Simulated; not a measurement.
# Band gap of Ge5H2 (hydrogen-terminated (110) film, 5 layers) from density functionals to GW

Aim: the gap of Ge5H2 (hydrogen-terminated (110) film, 5 layers) at several levels of theory on one structure, with the time that each takes.

Main program and level: unnamed code; density functionals, hybrids and G0W0, plane waves, PAW.

### Step 1. Set-up

The cell holds 14 atoms: 10 Ge and 4 H. Its edges and angles: a = 4.001 Å, b = 5.658 Å, c = 44.200 Å, α = 90.0°, β = 90.0°, γ = 90.0°. It derives from Ge. Vacuum lies along c.

As a file:

```cif
data_structure
_symmetry_space_group_name_H-M 'P 1'
_symmetry_Int_Tables_number 1
_cell_length_a 4.0008
_cell_length_b 5.6580
_cell_length_c 44.2000
_cell_angle_alpha 90.000
_cell_angle_beta 90.000
_cell_angle_gamma 90.000
_cell_volume 1000.54
loop_
_atom_site_label
_atom_site_type_symbol
_atom_site_fract_x
_atom_site_fract_y
_atom_site_fract_z
_atom_site_occupancy
Ge1 Ge 0.00000 0.00294 0.41008 1
Ge2 Ge 0.00000 0.75003 0.45478 1
Ge3 Ge 0.50000 0.49997 0.45478 1
Ge4 Ge 0.50000 0.24706 0.41008 1
Ge5 Ge 0.00000 0.99978 0.50000 1
Ge6 Ge 0.00000 0.75003 0.54522 1
Ge7 Ge 0.50000 0.49997 0.54522 1
Ge8 Ge 0.50000 0.25022 0.50000 1
Ge9 Ge 0.00000 0.00294 0.58992 1
Ge10 Ge 0.50000 0.24706 0.58992 1
H11 H 0.00000 0.84368 0.38149 1
H12 H 0.50000 0.40632 0.38149 1
H13 H 0.00000 0.84368 0.61851 1
H14 H 0.50000 0.40632 0.61851 1
```

The structure was relaxed with PBEsol (ions only). The runs that relaxed it are not among those shown. The Coulomb interaction is cut off across the vacuum.

The logs state that the PAW files were generated under PBE.

### Step 2. PBEsol on the 6×4×1 mesh

Levels along a band path and on the mesh show where this functional puts the band edges.

This step: DFT, PBEsol, plane waves, PAW; PAW set soft_1.

input.yaml

```yaml
crystal:
  lattice:
    - [4.000810168, 0.0, 0.0]
    - [0.0, 5.658, 0.0]
    - [0.0, 0.0, 44.2]
  atoms:
    - { symbol: Ge, position: [0.0, 0.0029421802, 0.4100844888] }
    - { symbol: Ge, position: [0.0, 0.7500327669, 0.4547781632] }
    - { symbol: Ge, position: [0.5, 0.4999672331, 0.4547781632] }
    - { symbol: Ge, position: [0.5, 0.2470578198, 0.4100844888] }
    - { symbol: Ge, position: [0.0, -0.0002244837, 0.5] }
    - { symbol: Ge, position: [0.0, 0.7500327669, 0.5452218368] }
    - { symbol: Ge, position: [0.5, 0.4999672331, 0.5452218368] }
    - { symbol: Ge, position: [0.5, 0.2502244837, 0.5] }
    - { symbol: Ge, position: [0.0, 0.0029421802, 0.5899155112] }
    - { symbol: Ge, position: [0.5, 0.2470578198, 0.5899155112] }
    - { symbol: H, position: [0.0, 0.8436833107, 0.381492143] }
    - { symbol: H, position: [0.5, 0.4063166893, 0.381492143] }
    - { symbol: H, position: [0.0, 0.8436833107, 0.618507857] }
    - { symbol: H, position: [0.5, 0.4063166893, 0.618507857] }
  periodic: [true, true, false]
kpoints:
  mp_grid: { grid: [6, 4, 1] }
  band_path:
    path: [[0, 0, 0], [0.5, 0, 0], [0.5, 0.5, 0], [0, 0.5, 0], [0, 0, 0]]
    npoints: 10
hamiltonian:
  xc: pbesol
  pseudopotentials: { kind: paw, paw: { folder: soft_1 }, xc_functional: pbe }
scf:
  occupations: { method: fermi_dirac, width: 0.02 }
  n_extra_bands: 8
output:
  eigenvalues: true
  write_density: true
  write_potential: true
  elf: true
  volumetric_format: npy
```

On the command line:

```sh
$ dft run input.yaml --threads 3 --pin off --max-ram 92160MiB --backend cuda --events-out ev --progress --plain --runs-dir out --devices 1 --max-vram 13GiB
```

Numbers of over 12 decimals in the logs are rounded to 6 here.

The program printed:

```text
scf.n_extra_bands = 8 over 72 filled bands (N_el = 144.0): the run solves 80 bands
GPUs: using 1 of 1 available (devices: 1).
Engine: dft, x86_64-unknown-linux-gnu
Pseudopotentials: kind: paw
Pseudopotential: Ge, paw, valence charge 14, recommended cutoff 420 eV (normal), soft_1/Ge.paw
Pseudopotential: H, paw, valence charge 1, recommended cutoff 420 eV (normal), soft_1/H.paw
Functional definition: PBEsol
  exchange = pbesol_x
  correlation = pbesol_c
device memory: the entry about to start is reckoned to put 7.8 GiB on a device that reports 59.8 GiB free (of which the cap on the GPU budget leaves the run 13.0 GiB)
GPU FFT provider: cuFFT
GPU libraries: cuBLAS 13.8.2, cuFFT 12.4.0, cuSOLVER 12.3.4
Crystal: 14 atoms, lattice volume = 1000.537 Å³
Basis set: ecut = 420 eV, 19689 PW (Γ)
Bands: 80, of which v1, the nominal top of the filled ones, is band 72 counted from 1 (71 counted from 0)
Symmetry: 8 space group operations
Space group: Pmma (ITA 51), of the structure as read, at distance tolerance 1.0e-4 Å
k-points: 12 of 24
Non-local potential: Ge, projectors of the file, l = 0: 2, l = 1: 2, l = 2: 3, l = 3: 1
Non-local potential: H, projectors of the file, l = 0: 2, l = 1: 1
PAW form: soft (Blöchl's): semilocal exchange-correlation on the pseudo side does not see the compensation charge
PAW frozen core: Ge, regenerated for the run's functional, and the local potential with it (the file was generated under x = pbe(κ = 0.804, μ = 0.219515), c = pbe(β = 0.066725))
PAW one-centre angular grid: Ge, 590 points (default); XC on 64 Gauss nodes
PAW one-centre angular grid: H, 110 points (default); XC on 64 Gauss nodes
Initial density: superposition of atomic densities (neutral atoms: chi_scale 0, normalization atom)
Initial wavefunctions: pseudopotential atomic-orbital guess
GPU buffer pool allocated for 324000 grid points (all kernels)
GPU transforms: local potential and band sums: pruned to the plane-wave sphere, on 27×40×300
Functional: x = pbesol(κ = 0.804, μ = 0.123457), c = pbesol(β = 0.046)
SCF iter   1: F=—  HF=-42597.656528 eV  |F-HF|=—  |Δ(HF+E_count)|=         —  Δρ=2.37e-2  dr2=4.68e0  ethr=3.10e-3  ⟨swp⟩=9.4  Hψ=4353  notcnv=0
preconditioner: auto → Resta (q_TF=auto, 1.975 Å⁻¹)  ε∞=1.4  [insulator: Δε(μ)=0.777 eV  Ē_g=21.055 eV  σ=0.020 eV  W_gap=1.00  n_scr=134 (ndim 8)  ℏωp=14.1 eV  f_vac=0.709  D(μ)=0.00/eV (n_scr^D=0)  ε∞_Penn≈1.4  vacuum switching on, ρ_ref=3.2e-2 e/Å³]
SCF iter   2: F=—  HF=-42596.665606 eV  |F-HF|=—  |Δ(HF+E_count)|=   9.91e-1  Δρ=1.08e-2  dr2=9.74e-1  ethr=3.10e-3  ⟨swp⟩=2.7  Hψ=1390  notcnv=0  defer=33
SCF iter   3: F=—  HF=-42596.551811 eV  |F-HF|=—  |Δ(HF+E_count)|=   1.14e-1  Δρ=2.44e-3  dr2=6.19e-1  ethr=6.77e-4  ⟨swp⟩=4.0  Hψ=1434  notcnv=0  defer=34
SCF iter   4: F=—  HF=-42596.460313 eV  |F-HF|=—  |Δ(HF+E_count)|=   9.15e-2  Δρ=1.19e-3  dr2=2.12e-2  ethr=4.30e-4  ⟨swp⟩=3.6  Hψ=1504  notcnv=0  defer=34
SCF iter   5: F=—  HF=-42596.459141 eV  |F-HF|=—  |Δ(HF+E_count)|=   1.17e-3  Δρ=4.51e-4  dr2=1.03e-3  ethr=1.47e-5  ⟨swp⟩=3.2  Hψ=1380  notcnv=0  defer=34
SCF iter   6: F=—  HF=-42596.459389 eV  |F-HF|=—  |Δ(HF+E_count)|=   2.49e-4  Δρ=8.44e-5  dr2=6.35e-5  ethr=7.13e-7  ⟨swp⟩=3.4  Hψ=1627  notcnv=0  defer=34
SCF iter   7: F=—  HF=-42596.459651 eV  |F-HF|=—  |Δ(HF+E_count)|=   2.61e-4  Δρ=2.22e-5  dr2=7.44e-6  ethr=4.41e-8  ⟨swp⟩=3.0  Hψ=1970  notcnv=0  defer=34
SCF iter   8: F=—  HF=-42596.459651 eV  |F-HF|=—  |Δ(HF+E_count)|=   6.91e-7  Δρ=8.91e-6  dr2=6.50e-7  ethr=5.17e-9  ⟨swp⟩=3.5  Hψ=2002  notcnv=0  defer=34
SCF iter   9: F=-42596.459652 eV  HF=-42596.459652 eV  |F-HF|=4.28e-8  |Δ(HF+E_count)|=   7.14e-7  Δρ=2.63e-6  dr2=5.59e-8  ethr=6.94e-11  ⟨swp⟩=15.0  Hψ=3914  notcnv=0
SCF 1 converged in 9 iterations: F = -42596.459652 eV  dr2 = 5.59e-8
[...]
device memory: the entry about to start is reckoned to put 6.0 GiB on a device that reports 59.2 GiB free (of which the cap on the GPU budget leaves the run 12.9 GiB)
NSCF: frozen V_eff on 41 k-points
WARN: The output density's exchange-correlation potential varies sharply where the density is thin. Do not read a vacuum level from v_tot or v_xc, or from such a field of the output density. On a cell that repeats whose density bears no net charge and no dipole along the vacuum's axis use v_es (v_loc + v_h of the components); under efield.dipole_correction with no amplitude use v_es + v_field, which holds any externa [...]
SCF converged after 9 iterations
Free energy (F): -42596.459652 eV
Harris-Foulkes:  -42596.459652 eV  (|F-HF|=4.28e-8)
Internal energy: -42596.459652 eV  (E = F + TS)
E sigma→0 (E₀):  -42596.459652 eV
Fermi energy:    -3.936472 eV
--- Per-component energies (eV) ---
  E_band       = -3309.364807
  E_kinetic    = 979.294875
  E_local      = -658699.760415  (includes V_loc(G=0)·N_el)
  E_nonlocal   = 2201.589491
  E_hartree    = 327916.672362
  E_xc         = -742.913088
  E_vxc        = -693.309300  (∫ρ·V_xc dr)
  E_paw        = -19732.274642  (= ΣΔE_a)
  E_vpaw       = -2930.537882  (= ΣTr[D̂ρ^β])
  E_aug_tail   = -0.003409  (compensation charges beyond the density's cutoff)
  E_ewald      = 305471.755797
  E_core_change = 9.179378  (= ΣΔE_core)
  E_smearing   = -0.000000  (= −TS)
  E_closure    = -0.000000  (closes the sum)
  Σ components = -42596.459652   (vs F -42596.459652, Δ=0.00e0)
--- Band table (eV; the first three rows and the last of 12) ---
  k-point 0: bands = [... 68 lower, -5.3086, -4.9460, -4.8243, -4.2758, -3.2608, -3.1014, -2.7575, -2.5023, ... 4 higher]
  k-point 1: bands = [... 68 lower, -5.5051, -5.2932, -5.1145, -4.9793, -3.2161, -3.1592, -2.9755, -2.6297, ... 4 higher]
  k-point 2: bands = [... 68 lower, -5.7719, -5.6899, -5.6898, -5.5534, -3.5971, -3.2780, -2.7285, -2.7016, ... 4 higher]
  k-point 11: bands = [... 68 lower, -6.3626, -6.3626, -5.9448, -5.9448, -2.9816, -2.9816, -1.2926, -1.2926, ... 4 higher]
```

It took 14 s on 1 × NVIDIA H100 80GB HBM3 (shared by 6 runs) with 3 threads of AMD EPYC 7R13 (Zen 3), shared host; peak memory 1.4 GiB; 14 s of CPU time.

This step gave:

```
filled bands                    : 72
gap                             : 0.6787 eV
valence top at                  : Γ
conduction bottom at            : Y
least direct gap                : 1.015 eV
cell height                     : 44.2 Å
thickness between outer atoms   : 10.48 Å
ionisation potential (top face) : 4.276 eV
electron affinity (top face)    : 3.597 eV
```

Over mesh and path the gap is 0.679 eV, from k = Γ to k = (0.000, 0.500, 0.000). The least direct gap found is 1.015 eV, at k = Γ. The program's warnings for this run: xc potential rough in thin density.

### Step 3. PBEsol+SOC on the 6×4×1 mesh

This run has two-component orbitals with spin-orbit coupling.

This step: DFT, PBEsol with spin-orbit coupling, plane waves, PAW; PAW set soft_1.

input.yaml: that of step 2 with these lines changed.

```diff
@@ -24,10 +24,13 @@
   band_path:
-    path: [[0, 0, 0], [0.5, 0, 0], [0.5, 0.5, 0], [0, 0.5, 0], [0, 0, 0]]
-    npoints: 10
+    path: [[0.0, 0.0, 0.0], [0.5, 0.0, 0.0], [0.5, 0.5, 0.0], [0.0, 0.5, 0.0]]
+    npoints: 1
 hamiltonian:
   xc: pbesol
-  pseudopotentials: { kind: paw, paw: { folder: soft_1 }, xc_functional: pbe }
+  pseudopotentials: { kind: paw_fr, paw: { folder: soft_1 }, xc_functional: pbe }
 scf:
   occupations: { method: fermi_dirac, width: 0.02 }
-  n_extra_bands: 8
+  n_extra_bands: 16
+magnetization:
+  noncollinear: true
+  spin_orbit: true
 output:
```

The program printed:

```text
[...]
GPUs: using 1 of 1 available (devices: 1).
[...]
non-collinear run that drives no moment, with spin-orbit: no starting moment large enough to seed its density (crystal.atoms[].spin), no starting occupations that ask for one, no magnetisation constraint and no magnetic field, so the semilocal B_xc is pinned to zero
[...]
GPU FFT provider: cuFFT
GPU libraries: cuBLAS 13.8.2, cuFFT 12.4.0, cuSOLVER 12.3.4
Crystal: 14 atoms, lattice volume = 1000.537 Å³
Basis set: ecut = 420 eV, 19689 PW (Γ)
Bands: 160, of which v1, the nominal top of the filled ones, is band 144 counted from 1 (143 counted from 0)
Symmetry: 8 space group operations + 8 with time reversal
[...]
k-points: 12 of 24
Projection manifold: j_resolved (fully-relativistic pseudo-atomic orbitals)
[...]
GPU buffer pool allocated for 324000 grid points (all kernels)
[...]
site 9: m = (+0.0000, +0.0000, +0.0000) μB, |m| = 0.0000 μB  (R = 0.64 Å)
  site 10: m = (+0.0000, +0.0000, +0.0000) μB, |m| = 0.0000 μB  (R = 0.64 Å)
  site 11: m = (+0.0000, +0.0000, +0.0000) μB, |m| = 0.0000 μB  (R = 0.64 Å)
  site 12: m = (+0.0000, +0.0000, +0.0000) μB, |m| = 0.0000 μB  (R = 0.64 Å)
  site 13: m = (+0.0000, +0.0000, +0.0000) μB, |m| = 0.0000 μB  (R = 0.64 Å)
Free energy (F): -42597.400926 eV
[...]
Internal energy: -42597.400926 eV  (E = F + TS)
E sigma→0 (E₀):  -42597.400926 eV
Fermi energy:    -3.928621 eV
[...]
--- Band table (eV; the first three rows and the last of 12) ---
  k-point 0: bands = [... 140 lower, -4.8227, -4.8227, -4.2620, -4.2620, -3.2588, -3.2588, -3.0991, -3.0991, ... 12 higher]
  k-point 1: bands = [... 140 lower, -5.0925, -5.0925, -4.9650, -4.9650, -3.2149, -3.2149, -3.1575, -3.1575, ... 12 higher]
  k-point 2: bands = [... 140 lower, -5.6503, -5.6503, -5.5186, -5.5186, -3.5953, -3.5953, -3.2765, -3.2765, ... 12 higher]
  k-point 11: bands = [... 140 lower, -5.9326, -5.9326, -5.9326, -5.9326, -2.9803, -2.9803, -2.9803, -2.9803, ... 12 higher]
[key lines of the parts left out:]
SCF converged after 9 iterations
Magnetization: |M| = 0.0000 μB,  M = (+0.0000, +0.0000, +0.0000) μB
```

It took 19 s on 1 × NVIDIA H100 80GB HBM3 (shared by 6 runs) with 3 threads; peak memory 2.7 GiB; 17 s of CPU time.

Numbers from this step:

```yaml
gap: 0.6667 eV
valence_top_at: Γ
conduction_bottom_at: Y
least_direct_gap: 1.003 eV
cell_height: 44.2 Å
thickness_between_outer_atoms: 10.48 Å
ionisation_potential_top_face: 4.262 eV
electron_affinity_top_face: 3.595 eV
```

Over mesh and listed points the gap is 0.667 eV, from k = Γ to k = (0.000, 0.500, 0.000). The least direct gap found is 1.003 eV, at k = Γ. PBEsol+SOC against PBEsol: 0.667 − 0.679 = −0.012 eV, with the same mesh, set of files (read in its fully relativistic form for the spin-orbit run) and cutoff, and both edges at the same k points. The spin-orbit run sees mesh and listed points alone, so its gap is an upper bound: the coupling can move an edge off these points, and the change over the zone, its sign included where it is small, is not known. The program's warnings for this run: xc potential rough in thin density.

### Step 4. HSE06 on the 6×4×1 mesh

HSE06 mixes in a quarter of exact exchange at short range.

This step: DFT, HSE06, plane waves, PAW; PAW set soft_1.

input.yaml: that of step 3 with these lines changed.

```diff
@@ -27,15 +27,8 @@
 hamiltonian:
-  xc: pbesol
-  pseudopotentials: { kind: paw_fr, paw: { folder: soft_1 }, xc_functional: pbe }
+  xc: hse06
+  pseudopotentials: { kind: paw, paw: { folder: soft_1 } }
 scf:
-  occupations: { method: fermi_dirac, width: 0.02 }
-  n_extra_bands: 16
-magnetization:
-  noncollinear: true
-  spin_orbit: true
+  occupations: { method: fixed }
+  n_extra_bands: 8
 output:
   eigenvalues: true
-  write_density: true
-  write_potential: true
-  elf: true
-  volumetric_format: npy
```

The program printed:

```text
[...]
GPUs: using 1 of 1 available (devices: 1).
[...]
davidson cushion auto → on  (no smearing: the cushion is to keep the highest requested band from converging to the state above it; pin scf.eigensolver.cushion to override)
[...]
GPU FFT provider: cuFFT
GPU libraries: cuBLAS 13.8.2, cuFFT 12.4.0, cuSOLVER 12.3.4
Crystal: 14 atoms, lattice volume = 1000.537 Å³
Basis set: ecut = 420 eV, 19689 PW (Γ)
[...]
k-point 0: bands = [... 68 lower, -5.7664, -5.3196, -5.2129, -4.6239, -2.9818, -2.6118, -2.4296, -2.1858, ... 4 higher]
  k-point 1: bands = [... 68 lower, -5.9191, -5.7104, -5.5263, -5.3643, -2.8751, -2.8175, -2.6143, -2.2905, ... 4 higher]
  k-point 2: bands = [... 68 lower, -6.2419, -6.1513, -6.1508, -6.0105, -3.2213, -2.9536, -2.4029, -2.3770, ... 4 higher]
  k-point 11: bands = [... 68 lower, -6.8979, -6.8979, -6.4227, -6.4227, -2.5998, -2.5998, -0.8165, -0.8165, ... 4 higher]
  the weakly bound empty levels are not read free of the cell's end (exact_exchange)
[key lines of the parts left out:]
Free energy (F): -43021.384797 eV
Fermi energy:    -4.623880 eV
```

The job ended after 2 min (1 × NVIDIA H100 80GB HBM3 (shared by 6 runs) with 3 threads; peak memory 2.8 GiB; 2.8 min of CPU time).

This step gave:

```yaml
gap: 1.403 eV
valence_top_at: Γ
conduction_bottom_at: Y
least_direct_gap: 1.642 eV
ionisation_potential_top_face: 4.624 eV
electron_affinity_top_face: 3.221 eV
exact_exchange_fraction: 0.25
```

Over mesh and listed points the gap is 1.403 eV, from k = Γ to k = (0.000, 0.500, 0.000). The least direct gap found is 1.642 eV, at k = Γ. HSE06 against PBEsol: 1.403 − 0.679 = +0.724 eV, with the same mesh, files and cutoff, and both edges at the same k points. The program's warnings for this run: metallic iterate.

### Step 5. G0W0@PBEsol, 4×4×1 mesh, 1475 empty bands, screening to 75 eV, PAW set soft_1 files

G0W0 replaces the xc potential by a self-energy built once from the orbitals of the start. Levels are corrected in the window of bands that the input names, at points of the mesh.

This step: G0W0 on PBEsol, plane waves, PAW; PAW set soft_1.

input.yaml: that of step 4 with these lines changed.

```diff
@@ -22,13 +22,14 @@
 kpoints:
-  mp_grid: { grid: [6, 4, 1] }
-  band_path:
-    path: [[0.0, 0.0, 0.0], [0.5, 0.0, 0.0], [0.5, 0.5, 0.0], [0.0, 0.5, 0.0]]
-    npoints: 1
+  mp_grid: { grid: [4, 4, 1] }
 hamiltonian:
-  xc: hse06
-  pseudopotentials: { kind: paw, paw: { folder: soft_1 } }
+  xc: pbesol
+  pseudopotentials: { kind: paw, paw: { folder: soft_1 }, xc_functional: pbe }
 scf:
   occupations: { method: fixed }
-  n_extra_bands: 8
-output:
-  eigenvalues: true
+  convergence: { dr2_threshold: 1.0e-10 }
+gw:
+  n_empty_bands: 1475
+  ecut_chi: 75.0
+  qp_bands: [v4, c4]
+  qp_kpoints: band_edges
+  screening: { model: contour_deformation }
```

The program printed:

```text
GPUs: using 1 of 1 available (devices: 1).
[...]
GPU FFT provider: cuFFT
GPU libraries: cuBLAS 13.8.2, cuFFT 12.4.0, cuSOLVER 12.3.4
Crystal: 14 atoms, lattice volume = 1000.537 Å³
Basis set: ecut = 420 eV, 19689 PW (Γ)
Bands: 87, of which v1, the nominal top of the filled ones, is band 72 counted from 1 (71 counted from 0)
Symmetry: 8 space group operations
[...]
k-points: 9 of 16
[...]
0    76     -2.4913    -6.4132    -3.5410   -10.1782  0.7530    -2.2655    -2.2674  root
[...]
8    73     -2.9665    -9.6599    -3.4444   -13.5332  0.7444    -2.5307    -2.5377  root
     8    74     -2.9665    -9.6599    -3.4444   -13.5332  0.7444    -2.5307    -2.5377  root
     8    75     -1.2790    -8.6362    -4.1004   -13.2222  0.7305    -0.7827    -0.7934  root
     8    76     -1.2790    -8.6362    -4.1004   -13.2222  0.7305    -0.7827    -0.7934  root
[key lines of the parts left out:]
SCF converged after 12 iterations
Free energy (F): -42596.278973 eV
Fermi energy:    -4.257446 eV
```

It took 1.9 min on 1 × NVIDIA H100 80GB HBM3 (shared by 6 runs) with 3 threads; peak memory 9.3 GiB; 2.9 min of CPU time.

This step gave:

```
bands summed                                    : 1547
plane waves in the screening matrix             : 1437
G0W0 gap over the corrected points              : 1.462 eV
k of the valence top                            : 0, 0, 0
k of the conduction bottom                      : 0, -0.5, 0
starting gap on the mesh                        : 0.6707 eV
Z at the valence top                            : 0.7416
Z at the conduction bottom                      : 0.7478
least direct G0W0 gap over the corrected points : 1.605 eV
```

Over 5 of 9 irreducible mesh points the G0W0 gap is 1.462 eV, from k = Γ to k = (0.000, -0.500, 0.000). The PBEsol gap of this run on the mesh is 0.671 eV. The two states that bound the G0W0 gap lie that far apart at the start, so the correction of the gap is 1.462 − 0.671 = +0.791 eV. The program's warnings for this run: eigensolver not converged.

[end of part 1 of 2]

[Paths, hosts, dates, memory and timing lines, banners, echoed tables and standing remarks are left out of the program output.]

[Logs are printed without paths, hosts, clocks, repeated set-up lines and the standing remarks that a program may print on its own settings, such as how far it seeks lower states.]

[Runs of the session that timed out or met a known fault of the program may be left out.]

[Cells called generated may have been cut or substituted from an entry of the Crystallography Open Database or the Materials Project.]

[Hosts, paths, dates, database ids (printed as entryN), source tags and the programs' standing remarks are cut or masked in the printed files.]
